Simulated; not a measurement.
# Simulated STM of Rh(110)-(3x1)-Li, top site, part 2 of 3

Aim: Tersoff-Hamann images and vacuum spectra of Rh(110)-(3x1)-Li, top site.

Plane-wave DFT, LDA, built-in PAW (the session's first sound run).

So far, work function, upper face (eV): step 2 (relaxation) 2.52.

**3. Images and spectra**

This step: plane-wave DFT, LDA, built-in PAW; Tersoff-Hamann images.

In the Tersoff-Hamann model the current follows the density of the states between the Fermi level and the bias, at the tip's place. That density is a faint tail, so the mesh is dense, empty bands are added and converged tightly, and narrow windows give the spectrum.

Contents of input.yaml:

```yaml
crystal:
  lattice:
    - [3.8, 0.0, 0.0]
    - [0.0, 8.0610173055, 0.0]
    - [0.0, 0.0, 25.1274820744]
  atoms:
    - { symbol: Rh, position: [0.0, 0.0, 0.3382750398] }
    - { symbol: Rh, position: [0.0, 0.33333333, 0.3382750398] }
    - { symbol: Rh, position: [0.0, 0.66666667, 0.3382750398] }
    - { symbol: Rh, position: [0.5, 0.16666667, 0.3917425095] }
    - { symbol: Rh, position: [0.5, 0.5, 0.3917425095] }
    - { symbol: Rh, position: [0.5, 0.83333333, 0.3917425095] }
    - { symbol: Rh, position: [0.0, 0.0, 0.4383587998] }
    - { symbol: Rh, position: [0.0, 0.3338944834, 0.4401980086] }
    - { symbol: Rh, position: [0.0, 0.6661055166, 0.4401980086] }
    - { symbol: Rh, position: [0.5, 0.1678608042, 0.4978188367] }
    - { symbol: Rh, position: [0.5, 0.5, 0.4987219238] }
    - { symbol: Rh, position: [0.5, 0.8321391958, 0.4978188367] }
    - { symbol: Rh, position: [0.0, 0.0, 0.540229621] }
    - { symbol: Rh, position: [0.0, 0.3312650273, 0.5425661855] }
    - { symbol: Rh, position: [0.0, 0.6687349727, 0.5425661855] }
    - { symbol: Li, position: [0.0, 0.0, 0.6305193449] }
kpoints:
  mp_grid: { grid: [16, 8, 1] }
hamiltonian:
  xc: lda
scf:
  occupations: { method: fermi_dirac, width: 0.05 }
  convergence: { dr2_threshold: 1.0e-09 }
  n_extra_bands: 31
efield:
  axis: 3
  dipole_correction: true
  ramp_position: 0.97
  ramp_width: 0.06
output:
  band_densities:
    - { e_range: [-0.3, 0] }
    - { e_range: [-1.0, 0] }
    - { e_range: [-2.0, 0] }
    - { e_range: [0, 0.3] }
    - { e_range: [0, 1.0] }
    - { e_range: [0, 2.0] }
    - { e_range: [-2.0, -1.8] }
    - { e_range: [-1.8, -1.6] }
    - { e_range: [-1.6, -1.4] }
    - { e_range: [-1.4, -1.2] }
    - { e_range: [-1.2, -1.0] }
    - { e_range: [-1.0, -0.8] }
    - { e_range: [-0.8, -0.6] }
    - { e_range: [-0.6, -0.4] }
    - { e_range: [-0.4, -0.2] }
    - { e_range: [-0.2, 0.0] }
    - { e_range: [0.0, 0.2] }
    - { e_range: [0.2, 0.4] }
    - { e_range: [0.4, 0.6] }
    - { e_range: [0.6, 0.8] }
    - { e_range: [0.8, 1.0] }
    - { e_range: [1.0, 1.2] }
    - { e_range: [1.2, 1.4] }
    - { e_range: [1.4, 1.6] }
    - { e_range: [1.6, 1.8] }
    - { e_range: [1.8, 2.0] }
  band_residual_tolerance: 0.0001
  dos: { projected: true, e_range: [-5, 4] }
  write_potential: true
  write_density: true
  volumetric_format: npy
```

Launch:

```bash
dft run input.yaml --threads 4 --pin off --max-ram 6144MiB --backend cpu --events-out ev --progress --plain --runs-dir out
```

Numbers of over 12 decimals in the logs are rounded to 6 here.

Output:

```text
[...]
Crystal: 16 atoms, lattice volume = 769.702 Å³
Basis set: ecut = 420 eV, 15081 PW (Γ)
Bands: 160, of which v1, the nominal top of the filled ones, is band 129 counted from 1 (128 counted from 0)
Symmetry: 4 space group operations
[...]
k-points: 45 of 128
[...]
SCF iter   1: F=—  HF=-94369.786902 eV  |F-HF|=—  |Δ(HF+E_count)|=         —  Δρ=1.13e-2  dr2=2.24e0  ethr=1.77e-3  p=0.351 e·Å  D=8.25e-2 V/Å  ΔV_dip=-2.07 eV  dr2_dipole=4.05e-1  V_vac-E_F(+/−)=2.59/4.67 eV  ⟨swp⟩=7.8  Hψ=31038  notcnv=0  defer=260
[...]
SCF iter  13: F=-94369.673201 eV  HF=-94369.673201 eV  |F-HF|=1.32e-9  |Δ(HF+E_count)|=  7.28e-10  Δρ=1.76e-7  dr2=4.67e-10  ethr=1.00e-12  p=0.410 e·Å  D=9.63e-2 V/Å  ΔV_dip=-2.42 eV  dr2_dipole=4.34e-12  V_vac-E_F(+/−)=2.49/4.91 eV  ⟨swp⟩=20.9  Hψ=27222  notcnv=0
SCF 1 converged in 13 iterations: F = -94369.673201 eV  dr2 = 4.67e-10
[...]
NSCF: frozen V_eff on 10 k-points
efield: sawtooth ramp at fractional position 0.9700 (kept from the solve that this one continues, or follows in the run), width 0.0600; the density the first Hamiltonian is built on has a dipole p = 0.410 e·Å; the dipole correction subtracts the counter field D = 9.63e-2 V/Å, which shifts the + side's vacuum level by -2.42 eV against the − side's; the planar-averaged density in the ramp window peaks in size at 5.8e-6 e/Å³
WARN: The input density's exchange-correlation potential varies sharply where the density is thin. Do not read a vacuum level from v_tot or v_xc, or from such a field of the output density. On a cell that repeats whose density bears no net charge and no dipole along the vacuum's axis use v_es (v_loc + v_h of the components); under efield.dipole_correction with no amplitude use v_es + v_field, which holds any external [...]
SCF converged after 13 iterations
Free energy (F): -94369.673201 eV
[...]
Internal energy: -94369.434075 eV  (E = F + TS)
E sigma→0 (E₀):  -94369.553638 eV
Entropy (-TS):   -0.239126 eV (-14.945 meV/atom)
Fermi energy:    3.326375 eV
Dipole field:    D = 0.096275 V/Å  (p = 0.409521 e·Å, saw-weighted, corrected)
Work function:   Φ+ = 2.4866 eV   Φ− = 4.9057 eV
[...]
--- Band table (eV; the first three rows and the last of 45) ---
  k-point 0: bands = [... 125 lower, 3.0453, 3.2265, 3.2750, 3.2796, 3.3253, 3.6115, 3.6253, 3.6264, ... 27 higher]
  k-point 1: bands = [... 125 lower, 3.1537, 3.2494, 3.2585, 3.2970, 3.3546, 3.3716, 3.4599, 3.5854, ... 27 higher]
  k-point 2: bands = [... 125 lower, 3.1770, 3.2054, 3.2442, 3.2888, 3.3165, 3.4071, 3.5048, 3.6073, ... 27 higher]
  k-point 44: bands = [... 125 lower, 2.9393, 2.9822, 3.3158, 3.3211, 3.5609, 3.6300, 3.8011, 3.8530, ... 27 higher]
--- Band densities, each state counted as filled ---
  window                                       electrons  max residual (eV)  cut levels
  e_range: [-0.3, 0]                            9.171875             4.3e-6           0
  e_range: [-1, 0]                             25.125000             4.3e-6           0
  e_range: [-2, 0]                             48.437500             4.3e-6           0
  e_range: [0, 0.3]                             7.406250             1.9e-5           0
  e_range: [0, 1]                              23.609375             4.7e-5           0
  e_range: [0, 2]                              28.843750             4.9e-5           0
  e_range: [-2, -1.8]                           4.078125             2.0e-6           0
  e_range: [-1.8, -1.6]                         4.093750             1.8e-6           0
  e_range: [-1.6, -1.4]                         5.312500             1.9e-6           0
  e_range: [-1.4, -1.2]                         4.750000             2.1e-6           0
  e_range: [-1.2, -1]                           5.078125             1.8e-6           0
  e_range: [-1, -0.8]                           5.015625             2.3e-6           0
  e_range: [-0.8, -0.6]                         4.484375             2.1e-6           0
  e_range: [-0.6, -0.4]                         4.312500             2.2e-6           0
  e_range: [-0.4, -0.2]                         4.703125             2.1e-6           0
  e_range: [-0.2, 0]                            6.609375             4.3e-6           0
  e_range: [0, 0.2]                             4.906250             1.1e-5           0
  e_range: [0.2, 0.4]                           5.343750             1.9e-5           0
  e_range: [0.4, 0.6]                           5.390625             4.4e-5           0
  e_range: [0.6, 0.8]                           5.406250             4.5e-5           0
  e_range: [0.8, 1]                             2.562500             4.7e-5           0
  e_range: [1, 1.2]                             1.265625             5.0e-5           0
  e_range: [1.2, 1.4]                           1.062500             4.8e-5           0
  e_range: [1.4, 1.6]                           1.078125             4.6e-5           0
  e_range: [1.6, 1.8]                           1.015625             3.0e-5           0
  e_range: [1.8, 2]                             0.812500             3.5e-5           0
```

Elapsed: 6.7 min, on 4 threads of Arm Neoverse V1, shared host; peak memory 4.8 GiB; 26 min of CPU time.

This step gave:

```yaml
energy_at_zero_smearing: -94369.5536 eV
work_function_upper_face: 2.487 eV
work_function_lower_face: 4.906 eV
dipole_along_the_normal: 0.4095 e·Å
decay_constant_at_minus_0p3_v: 0.7898 Å⁻¹
decay_constant_at_minus_1_v: 0.8194 Å⁻¹
decay_constant_at_minus_2_v: 0.8398 Å⁻¹
decay_constant_at_plus_0p3_v: 0.7628 Å⁻¹
decay_constant_at_plus_1_v: 0.6499 Å⁻¹
step_between_the_vacuum_levels: -2.419 eV
```

Tip height over the top atom over a1 and a2. Constant current at the density 1.181e-04 e/Å^3, sample bias +0.3 V.

Ten even steps from '_' (1.88 Å) to '@' (3.99 Å):
```
@@@@@@@@@@@@@@@@@@@@@@@@@@@@@@@@@@@@@@@@@@@@@@@@@@@@@@
@@@@@@@@@@@@@@@@@@@@@@@@@@@@@@@@@@@@@@@@@@@@@@@@@@@@@@
@@@@@@@@@@@@@@@@@@@@@@@@@@@@@@@@@@@@@@@@@@@@@@@@@@@@@@
@@@@@@%%%%%%%%%%%%%%%%%%%%%%%%%%%%%%%%%%%%%%%%%%%%@@@@
%%%%%%%%%%%%%%%%%%%%%%%%%%%%%%%%%%%%%%%%%%%%%%%%%%%%%%
######################################################
******************************************************
++++++++++++++++++++++++++++++++++++++++++++++++++++++
======================================================
------------------------------------------------------
::::::............................................::::
....________________________________________________..
______________________________________________________
______________________________________________________
....________________________________________________..
::::::............................................::::
------------------------------------------------------
======================================================
++++++++++++++++++++++++++++++++++++++++++++++++++++++
******************************************************
######################################################
%%%%%%%%%%%%%%%%%%%%%%%%%%%%%%%%%%%%%%%%%%%%%%%%%%%%%%
@@@@@@%%%%%%%%%%%%%%%%%%%%%%%%%%%%%%%%%%%%%%%%%%%%@@@@
@@@@@@@@@@@@@@@@@@@@@@@@@@@@@@@@@@@@@@@@@@@@@@@@@@@@@@
@@@@@@@@@@@@@@@@@@@@@@@@@@@@@@@@@@@@@@@@@@@@@@@@@@@@@@
@@@@@@@@@@@@@@@@@@@@@@@@@@@@@@@@@@@@@@@@@@@@@@@@@@@@@@
@@@@@@@@@@@@@@@@@@@@@@@@@@@@@@@@@@@@@@@@@@@@@@@@@@@@@@
```
Columns: a1 from 0 to 0.963; rows upwards: a2 from 0 to 0.963.

Tip height over the top atom over a1 and a2. Constant current at the density 4.759e-05 e/Å^3, sample bias -0.3 V.

Ten even steps from '0' (2.10 Å) to '9' (3.96 Å):
```
999999999999999999999999999
999999999999999999999999999
999999999999999999999999999
888888888888888888888888888
888888888888888888888888888
777777777777777777777777777
666666666666666666666666666
555555555555555555555555555
444444444444444444444444444
333333333222222222233333333
222211111111111111111111222
111110000000000000000001111
000000000000000000000000000
000000000000000000000000000
111110000000000000000001111
222211111111111111111111222
333333333222222222233333333
444444444444444444444444444
555555555555555555555555555
666666666666666666666666666
777777777777777777777777777
888888888888888888888888888
888888888888888888888888888
999999999999999999999999999
999999999999999999999999999
999999999999999999999999999
999999999999999999999999999
```
Columns: a1 from 0 to 0.963; rows upwards: a2 from 0 to 0.963.

Tip height over the top atom over a1 and a2. Constant current at the density 6.709e-05 e/Å^3, sample bias -1 V.

Ten even steps from '0' (2.33 Å) to '9' (3.94 Å):
```
999999999999999999999999999
999999999999999999999999999
999999999999999999999999999
888888888888888888888888888
888888888888888888888888888
777777777777777777777777777
666666666666666666666666666
555555555555555555555555555
444444433333333333333444444
222222222222222222222222222
111111111111111111111111111
111100000000000000000000111
000000000000000000000000000
000000000000000000000000000
111100000000000000000000111
111111111111111111111111111
222222222222222222222222222
444444433333333333333444444
555555555555555555555555555
666666666666666666666666666
777777777777777777777777777
888888888888888888888888888
888888888888888888888888888
999999999999999999999999999
999999999999999999999999999
999999999999999999999999999
999999999999999999999999999
```
Columns: a1 from 0 to 0.963; rows upwards: a2 from 0 to 0.963.

Tip height over the top atom over a1 and a2. Constant current at the density 7.671e-05 e/Å^3, sample bias -2 V.

Ten even steps from '_' (2.42 Å) to '@' (3.92 Å):
```
@@@@@@@@@@@@@@@@@@@@@@@@@@@@@@@@@@@@@@@@@@@@@@@@@@@@@@
@@@@@@@@@@@@@@@@@@@@@@@@@@@@@@@@@@@@@@@@@@@@@@@@@@@@@@
@@@@@@@@@@@@@@@@@@@@@@@@@@@@@@@@@@@@@@@@@@@@@@@@@@@@@@
%%%%%%%%%%%%%%%%%%%%%%%%%%%%%%%%%%%%%%%%%%%%%%%%%%%%%%
%%%%%%%%%%%%%%%%%%%%%%%%%%%%%%%%%%%%%%%%%%%%%%%%%%%%%%
######################################################
******************************************************
++++++++++++++++++++++++++++++++++++++++++++++++++++++
========----------------------------------------======
::::::::::::::::::::::::::::::::::::::::::::::::::::::
......................................................
....________________________________________________..
______________________________________________________
______________________________________________________
....________________________________________________..
......................................................
::::::::::::::::::::::::::::::::::::::::::::::::::::::
========----------------------------------------======
++++++++++++++++++++++++++++++++++++++++++++++++++++++
******************************************************
######################################################
%%%%%%%%%%%%%%%%%%%%%%%%%%%%%%%%%%%%%%%%%%%%%%%%%%%%%%
%%%%%%%%%%%%%%%%%%%%%%%%%%%%%%%%%%%%%%%%%%%%%%%%%%%%%%
@@@@@@@@@@@@@@@@@@@@@@@@@@@@@@@@@@@@@@@@@@@@@@@@@@@@@@
@@@@@@@@@@@@@@@@@@@@@@@@@@@@@@@@@@@@@@@@@@@@@@@@@@@@@@
@@@@@@@@@@@@@@@@@@@@@@@@@@@@@@@@@@@@@@@@@@@@@@@@@@@@@@
@@@@@@@@@@@@@@@@@@@@@@@@@@@@@@@@@@@@@@@@@@@@@@@@@@@@@@
```
Columns: a1 from 0 to 0.963; rows upwards: a2 from 0 to 0.963.

Density over a1 and a2. Constant height 3.5 Å over the top atom, sample bias +1 V.

Values in units of 1e-3 e/Å³, 12 rows by 16 columns, each cell a mean:
```
1.5 1.5 1.5 1.5 1.5 1.4 1.4 1.4 1.4 1.4 1.4 1.4 1.5 1.5 1.5 1.5
1.1 1.1 1.1 1.1 1.1 1.1 1.1 1.1 1.1 1.1 1.1 1.1 1.1 1.1 1.1 1.1
0.7 0.7 0.7 0.7 0.7 0.7 0.7 0.7 0.7 0.7 0.7 0.7 0.7 0.7 0.7 0.7
0.4 0.4 0.4 0.4 0.4 0.4 0.4 0.4 0.4 0.4 0.4 0.4 0.4 0.4 0.4 0.4
0.2 0.2 0.2 0.2 0.2 0.2 0.2 0.2 0.2 0.2 0.2 0.2 0.2 0.2 0.2 0.2
0.1 0.1 0.1 0.1 0.1 0.1 0.1 0.1 0.1 0.1 0.1 0.1 0.1 0.1 0.1 0.1
0.2 0.2 0.2 0.2 0.2 0.2 0.2 0.2 0.2 0.2 0.2 0.2 0.2 0.2 0.2 0.2
0.3 0.3 0.3 0.3 0.3 0.3 0.3 0.3 0.3 0.3 0.3 0.3 0.3 0.3 0.3 0.3
0.5 0.5 0.5 0.5 0.5 0.5 0.5 0.5 0.5 0.5 0.5 0.5 0.5 0.5 0.5 0.5
0.9 0.9 0.9 0.9 0.9 0.9 0.9 0.9 0.9 0.9 0.9 0.9 0.9 0.9 0.9 0.9
1.3 1.3 1.3 1.3 1.3 1.3 1.3 1.3 1.3 1.3 1.3 1.3 1.3 1.3 1.3 1.3
1.6 1.6 1.6 1.5 1.5 1.5 1.5 1.5 1.5 1.5 1.5 1.5 1.5 1.6 1.6 1.6
```
Columns: a1 from 0 to 0.963; rows upwards: a2 from 0 to 0.963.

Local density of states 4 A over the top atom against energy, zero at the Fermi level; values in e/(Å³ eV):

```csv
energy (eV),mean over the cell,over Li (atom 16)
-1.90,1.8e-6,3.4e-6
-1.70,1.8e-6,3.0e-6
-1.50,1.9e-6,3.7e-6
-1.30,7.1e-6,1.3e-5
-1.10,5.0e-6,8.7e-6
-0.90,1.4e-5,2.6e-5
-0.70,1.0e-5,2.0e-5
-0.50,8.1e-6,1.6e-5
-0.30,1.9e-5,3.7e-5
-0.10,9.8e-5,2.0e-4
0.10,1.7e-4,3.4e-4
0.30,1.9e-4,4.2e-4
0.50,8.1e-5,1.6e-4
0.70,2.5e-4,5.3e-4
0.90,0.00120,0.00249
1.10,0.00177,0.00381
1.30,0.00111,0.00232
1.50,7.7e-4,0.00153
1.70,5.8e-4,0.00116
1.90,3.9e-4,6.6e-4
```

States from 0 to 0.3 eV. Planar mean of the window's density against height over the top atom:

```csv
height over the top atom (Å),planar mean of the window's density (e/Å³)
1.50,0.00144
1.75,0.00114
2.00,8.7e-4
2.25,6.5e-4
2.50,4.7e-4
2.75,3.4e-4
3.00,2.4e-4
3.25,1.7e-4
3.50,1.2e-4
3.75,8.1e-5
4.00,5.6e-5
4.25,3.8e-5
4.50,2.6e-5
4.75,1.7e-5
5.00,1.2e-5
5.25,7.7e-6
5.50,5.1e-6
5.75,3.4e-6
6.00,2.3e-6
6.25,1.5e-6
6.50,9.9e-7
6.75,6.6e-7
7.00,4.3e-7
7.25,2.9e-7
```

Projected DOS per atom over height of the atomic layer and energy from the Fermi level. Layers: Rh3 Rh3 Rh3 Rh3 Rh3 Li from below.

Values in states/eV, 22 rows by 6 columns, each cell a mean:
```
0.18 0.18 0.19 0.16 0.14 0.07
0.25 0.22 0.23 0.20 0.19 0.09
0.29 0.27 0.20 0.26 0.21 0.13
0.27 0.30 0.18 0.29 0.23 0.24
0.23 0.23 0.20 0.26 0.24 0.29
0.25 0.22 0.22 0.24 0.30 0.42
0.29 0.22 0.26 0.25 0.37 0.68
0.79 0.74 0.88 0.94 0.95 0.71
1.89 1.88 2.03 1.57 1.73 0.30
2.18 1.83 1.42 1.80 1.85 0.60
1.87 1.49 0.98 1.45 1.79 0.20
2.21 1.29 1.49 1.36 1.47 0.16
2.03 1.34 1.41 1.41 1.61 0.23
2.59 0.95 1.25 1.06 2.18 0.11
1.79 0.85 0.86 1.01 2.07 0.11
2.13 1.49 1.30 1.67 1.80 0.05
2.16 2.20 1.94 1.81 1.95 0.06
1.25 1.35 1.37 1.33 1.38 0.01
1.58 1.94 1.01 1.73 1.79 0.03
1.10 1.62 1.10 1.74 1.84 0.02
0.69 1.25 1.03 1.32 0.85 0.01
0.64 1.58 1.79 1.57 1.04 0.01
```
Columns: height of the atomic layer (Å) from 8.5 to 15.8 (not evenly spaced); rows upwards: energy from the Fermi level (eV) from -4.97 to 3.92.

Band density in the cb plane at fractional x = 0.000, with atoms of Rh and Li within 0.2 Å of it.

Values in Å⁻³, 12 rows by 16 columns, each cell a mean:
```
0.01 0.12 0.12 0.03 0.17 0.04 0.09 0.09 0.01 0.00 0.00 0.00 0.00 0.00 0.00 0.00
0.01 0.02 0.01 0.01 0.02 0.01 0.01 0.01 0.01 0.00 0.00 0.00 0.00 0.00 0.00 0.00
0.01 0.04 0.03 0.01 0.04 0.01 0.03 0.04 0.01 0.00 0.00 0.00 0.00 0.00 0.00 0.00
0.01 0.13 0.14 0.03 0.21 0.04 0.13 0.15 0.01 0.00 0.00 0.00 0.00 0.00 0.00 0.00
0.01 0.11 0.12 0.03 0.18 0.04 0.09 0.12 0.01 0.00 0.00 0.00 0.00 0.00 0.00 0.00
0.00 0.02 0.01 0.00 0.02 0.01 0.01 0.02 0.00 0.00 0.00 0.00 0.00 0.00 0.00 0.00
0.00 0.04 0.03 0.01 0.04 0.01 0.03 0.04 0.01 0.00 0.00 0.00 0.00 0.00 0.00 0.00
0.01 0.13 0.14 0.03 0.22 0.04 0.12 0.16 0.01 0.00 0.00 0.00 0.00 0.00 0.00 0.00
0.01 0.11 0.11 0.03 0.17 0.04 0.11 0.11 0.01 0.00 0.00 0.00 0.00 0.00 0.00 0.00
0.01 0.02 0.01 0.01 0.02 0.01 0.01 0.02 0.01 0.00 0.00 0.00 0.00 0.00 0.00 0.00
0.01 0.04 0.03 0.01 0.04 0.01 0.03 0.03 0.01 0.00 0.00 0.00 0.00 0.00 0.00 0.00
0.01 0.15 0.17 0.04 0.21 0.04 0.12 0.12 0.01 0.00 0.00 0.00 0.00 0.00 0.00 0.00
```
Columns run along c (16.0 Å, from fractional 0.27 to 0.90 of the cell), rows up along b (8.1 Å). Atoms in or near the plane, at fractional coordinates: Rh at (0.34, 0.00), Rh at (0.34, 0.33), Rh at (0.34, 0.67), Rh at (0.44, 0.00), Rh at (0.44, 0.33), Rh at (0.44, 0.67), Rh at (0.54, 0.00), Rh at (0.54, 0.33), Rh at (0.54, 0.67), Li at (0.63, 0.00).

(Part 2 of 3 ends here.)

[Logs are printed without paths, hosts, clocks, repeated set-up lines and the standing remarks that a program may print on its own settings, such as how far it seeks lower states.]

[Hosts, paths, dates, database ids (printed as entryN), source tags and the programs' standing remarks are cut or masked in the printed files.]
